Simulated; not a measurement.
# NaLiCl2 (invented, alpha-NaFeO2 type): hot electrons and the phonons, part 3 of 3

Aim: follow the phonons of NaLiCl2 (invented, alpha-NaFeO2 type) as the electron temperature rises. The cell was relaxed beforehand at this level; its volume lies 3.4 % under that of the starting entry.

DFT PBEsol, scalar-relativistic, plane waves, PAW.

So far. Step 7 (Self-consistent run, smearing width 0.7 eV, width 0.7 …): Against step 5 (now smearing width 0.7 eV and width 0.7 eV), the free energy moves by -7.1 meV an atom, the gap on the ground-state mesh goes from 5.47 to 5.47 eV and the pressure goes from 0.01 to 0.19 GPa. The relaxed cell has a = 3.758, c = 18.654 Å (conventional setting).

## (10) Dispersion with thermal carriers, carrier screening no (continued)

Table of C_V, S by temperature; values in J/mol-atom/K:

```
temperature (K)   C_V     S
              0     0     0
             50  6.59  2.65
            100  15.9  10.4
            150  20.0  17.8
            200  21.9  23.8
            250  22.9  28.8
            300  23.5  33.1
            350  23.9  36.7
            400  24.1  39.9
            450  24.3  42.8
            500  24.4  45.4
            550  24.5  47.7
            600  24.6  49.8
            650  24.6  51.8
            700  24.7  53.6
            750  24.7  55.3
            800  24.7  56.9
            850  24.8  58.4
            900  24.8  59.8
            950  24.8  61.2
           1000  24.8  62.4
```

No LO-TO term; unit eigenvectors of the mass-weighted matrix. The modes at Γ (shares of kinetic energy by element, %):

```
mode  frequency (cm⁻¹)  symmetry  Li %  Na %  Cl %
   1               0.0         -     7    23    70
   2               0.0         -     7    23    70
   3               0.0         -     7    23    70
   4             115.5        Eg     0     0   100
   5             115.5        Eg     0     0   100
   6             161.4        Eu    27    64     9
   7             161.4        Eu    27    64     9
   8             176.9        Eu    66    13    21
   9             176.9        Eu    66    13    21
  10             182.7       A2u    11    60    29
  11             191.1       A1g     0     0   100
  12             320.3       A2u    83    17     0
```

Displacements in mode 4 (115.5 cm⁻¹), the largest set to 1:
```
Li1  0.00  0.00  0.00
Na2  0.00  0.00  0.00
Cl3  0.76  1.00  0.00
Cl4 -0.76 -1.00  0.00
```

Displacements in mode 12 (320.3 cm⁻¹), the largest set to 1:
```
Li1  0.00  0.00  1.00
Na2  0.00  0.00 -0.25
Cl3  0.00  0.00 -0.02
Cl4  0.00  0.00 -0.02
```

Lowest modes at the softest wavevector of the mesh; phase exp(i q.(R + tau)). The modes at q = (0.500, 0.500, 0.500) (shares of kinetic energy by element, %):

```
mode  frequency (cm⁻¹)  Li %  Na %  Cl %
   1              68.7     0    33    67
   2              68.7     0    33    67
   3              83.4    12     0    88
   4              83.4    12     0    88
   5             123.9     0    35    65
   6             128.8     9     0    91
```

Displacements in mode 1 (68.7 cm⁻¹), the largest set to 1, in the home cell (x, y, z of the real part, then of the imaginary part):
```
Li1  0.00  0.00  0.00  0.00  0.00  0.00
Na2 -0.14  1.00  0.00 -0.04 -0.01  0.00
Cl3  0.11 -0.82  0.00  0.03  0.00  0.00
Cl4  0.11 -0.82  0.00  0.03  0.00  0.00
```

Displacements in mode 6 (128.8 cm⁻¹), the largest set to 1, in the home cell:
```
Li1  0.00  0.00 -1.00
Na2  0.00  0.00  0.00
Cl3  0.00  0.00 -0.97
Cl4  0.00  0.00  0.97
```

The modes has structure finer than the step of the table below, so its rows give means over 10 cm⁻¹, whole bins alone (the curve runs from -10 to 391 cm⁻¹). Peaks (cm⁻¹: height): Cl 118.6: 0.0737, 169.0: 0.0567, 191.7: 0.0484; Li 171.5: 0.0394, 282.5: 0.0220; Na 93.4: 0.0183, 191.7: 0.0589.

Phonopy on the run's constants, 17x17x17 mesh, Gaussian sigma 2.9 cm⁻¹. The modes by wavenumber; means over each step; values in 1/cm⁻¹/cell:

```
wavenumber (cm⁻¹)       Cl       Li       Na
                0   4.1e-5   2.5e-6   1.1e-5
               10   1.2e-4   1.1e-5   3.6e-5
               20   7.1e-4   6.7e-5   2.3e-4
               30  0.00158   1.4e-4   5.1e-4
               40  0.00269   2.2e-4   8.7e-4
               50  0.00514   3.8e-4  0.00168
               60  0.00814   4.9e-4  0.00272
               70   0.0130   6.0e-4  0.00459
               80   0.0222   8.5e-4  0.00819
               90   0.0412  0.00158   0.0162
              100   0.0432  0.00167   0.0155
              110   0.0533  0.00188   0.0130
              120   0.0698  0.00195   0.0106
              130   0.0466  0.00160  0.00799
              140   0.0359  0.00211  0.00978
              150   0.0356  0.00374   0.0112
              160   0.0411   0.0153   0.0182
              170   0.0521   0.0337   0.0266
              180   0.0390   0.0321   0.0336
              190   0.0459   0.0322   0.0531
              200   0.0268   0.0203   0.0332
              210  0.00280   0.0104  0.00574
              220   8.0e-4   0.0116  0.00291
              230   5.0e-4   0.0106  0.00246
              240   3.9e-4  0.00770  0.00162
              250   3.8e-4  0.00756  0.00126
              260   5.3e-4  0.00870  0.00151
              270  0.00164   0.0127  0.00349
              280  0.00227   0.0200  0.00413
              290  0.00147   0.0178  0.00281
              300  0.00128   0.0137  0.00240
              310  0.00143   0.0124  0.00224
              320  0.00117  0.00671  0.00114
              330   6.5e-4  0.00396   4.1e-4
              340   2.3e-4  0.00169   1.0e-4
              350   2.1e-4  0.00189   6.0e-5
              360   1.3e-4  0.00125   1.7e-5
              370   5.3e-5   5.3e-4   2.0e-6
              380   8.0e-7   1.4e-5        0
```

Harmonic mean-square displacement, third of the trace. U eq, by row:

```
T (K)  Li1 U_eq (Å²)  Na2 U_eq (Å²)  Cl3 U_eq (Å²)  Cl4 U_eq (Å²)
    0        0.01189        0.00507        0.00387        0.00387
  100        0.01442        0.00765        0.00633        0.00633
  300        0.03011        0.01871        0.01616        0.01616
  600        0.05738        0.03655        0.03176        0.03176
```

U (Cartesian) at 300 K (Å²), principal values of the symmetric part by kind of site:

```
atom  atoms with these values     low  middle    high    mean
 Li1                        1  0.0280  0.0312  0.0312  0.0301
 Na2                        1  0.0186  0.0186  0.0188  0.0187
 Cl3                        2  0.0151  0.0167  0.0167  0.0162
```

In full for Na2:

```
0.0186 0.0000 0.0000
0.0000 0.0186 0.0000
0.0000 0.0000 0.0188
```

Transverse modes. Infrared lines, with heights relative to the strongest:

```
position (cm⁻¹)  label  IR intensity ((D/A)^2/amu), degenerate modes summed, relative
            116     Eg                                                            0.0
            161     Eu                                                            0.1
            177     Eu                                                            100
            183    A2u                                                             33
            191    A1g                                                            0.0
            320    A2u                                                             11
```

## (11) Dispersion with thermal carriers, carrier screening yes

File input.yaml:

```yaml
crystal:
  lattice:
    - [1.8791714425, 1.084939972, 6.218098092]
    - [-1.8791714425, 1.084939972, 6.218098092]
    - [0.0, -2.1698804425, 6.218098005]
  atoms:
    - { symbol: Li, position: [1.0, 0.0, 0.0] }
    - { symbol: Na, position: [0.5, 0.5, 0.5] }
    - { symbol: Cl, position: [0.2575930217, 0.2575930217, 0.2575930217] }
    - { symbol: Cl, position: [0.7424069783, 0.7424069783, 0.7424069783] }
kpoints:
  mp_grid: { grid: [12, 12, 12] }
hamiltonian:
  xc: pbesol
scf:
  occupations: { method: fermi_dirac, width: 0.3 }
  n_extra_bands: 10
output:
  eigenvalues: true
phonons:
  method: dfpt
  qmesh: [2, 2, 2]
  temperatures: { t_max: 1000, t_step: 50 }
  qpath:
    path:
      - [[0.0, 0.0, 0.0], [0.5, 0.5, 0.5], [0.81303758, 0.18696242, 0.5]]
      - [[0.5, -0.18696242, 0.18696242], [0.5, 0.0, 0.0], [0.0, 0.0, 0.0], [0.34348121, -0.34348121, 0.0]]
      - [[0.65651879, 0.0, 0.34348121], [0.5, 0.0, 0.5], [0.0, 0.0, 0.0]]
    npoints: 10
  carrier_screening: true
```

The run is started by

```sh
> dft run input.yaml --threads 4 --pin off --max-ram 8192MiB --backend cpu --events-out ev --progress --plain --runs-dir out
```

Numbers of over 12 decimals in the logs are rounded to 6 here.

Output:

```text
[...]
Crystal: 4 atoms, lattice volume = 76.064 Å³
Basis set: ecut = 420 eV, 1491 PW (Γ), exchange–correlation on 90×90×90 points (8 copies of the dense FFT grid, shifted against one another)
Bands: 23, of which v1, the nominal top of the filled ones, is band 13 counted from 1 (12 counted from 0)
Symmetry: 12 space group operations
k-points: 189 of 1728
[...]
176.93      2            15.2983
        191.13      1             0.0000
        259.27      1             1.7109
        369.81      1             5.0473
  the carriers of the deck's filling screen more than half of the dipole–dipole term, in a medium of the cell's mean ε∞, within 1.20e-2 Å⁻¹ of Γ, 8.24e-3 of the lattice's Debye wave vector; it is laid as they screen it
--- Phonons (arbitrary-q DFPT): 4 irreducible q on the 2×2×2 mesh ---
[...]
interpolated dispersion: 74 rows × 12 modes
[...]
[key lines of the parts left out:]
SCF converged after 8 iterations
Free energy (F): -3807.704965 eV
Fermi energy:    4.927319 eV
```

It took 13 min on 4 threads of Arm Neoverse V2, shared host; peak memory 3.2 GiB; 50 min of CPU time.

Numbers from this step:

```
highest frequency         : 369.2 cm⁻¹
mean frequency            : 164.9 cm⁻¹
Debye temperature moment2 : 325 K, from the second moment of the spectrum
log mean frequency        : 153.9 cm⁻¹
```

Between step 10 and this run (with carrier screening) the value for the highest frequency moves from 370 cm⁻¹ to 369 cm⁻¹.

## (12) Results

| Property | Result |
| --- | --- |
| Fermi-Dirac width x as an electron temperature (eV), first and last | 0.05 and 0.7 |
| electron temperature (K), first and last | 580 and 8123 |
| pressure change (GPa), first and last | 0 and 0.184 |
| gap between the band sets (eV), first and last | 5.467 and 5.472 |
| Fermi level - valence top (eV), first and last | 2.827 and 3.672 |
| largest force component (eV/Å), first and last | 1.00e-4 and 0.0158 |
| highest Γ mode (cm⁻¹), first and last | 320.3 and 311.7 |
| lowest optical Γ mode (cm⁻¹), first and last | 115.5 and 115 |

What this shows: With a Fermi–Dirac width of 0.7 eV the highest zone-centre frequency falls by 2.7 %. The highest zone-centre frequency goes from 320 to 312 cm⁻¹ at the last point. At the last point the carriers raise the mean pressure on the clamped cell by 0.2 GPa. Frequencies are ranked by size, not followed by pattern, so where modes cross a single mode can soften far more than these figures show. In the members of the series only the zone centre was solved for the phonons. The ions stay cold while the electrons are hot. The structure was built on a prototype and is not known to exist; its stability against other structures was not tested.

[Launcher and loader lines and one remark on files are left out of these logs.]

[Logs are printed without paths, hosts, clocks, repeated set-up lines and the standing remarks that a program may print on its own settings, such as how far it seeks lower states.]

[Hosts, paths, dates, database ids (printed as entryN), source tags and the programs' standing remarks are cut or masked in the printed files.]
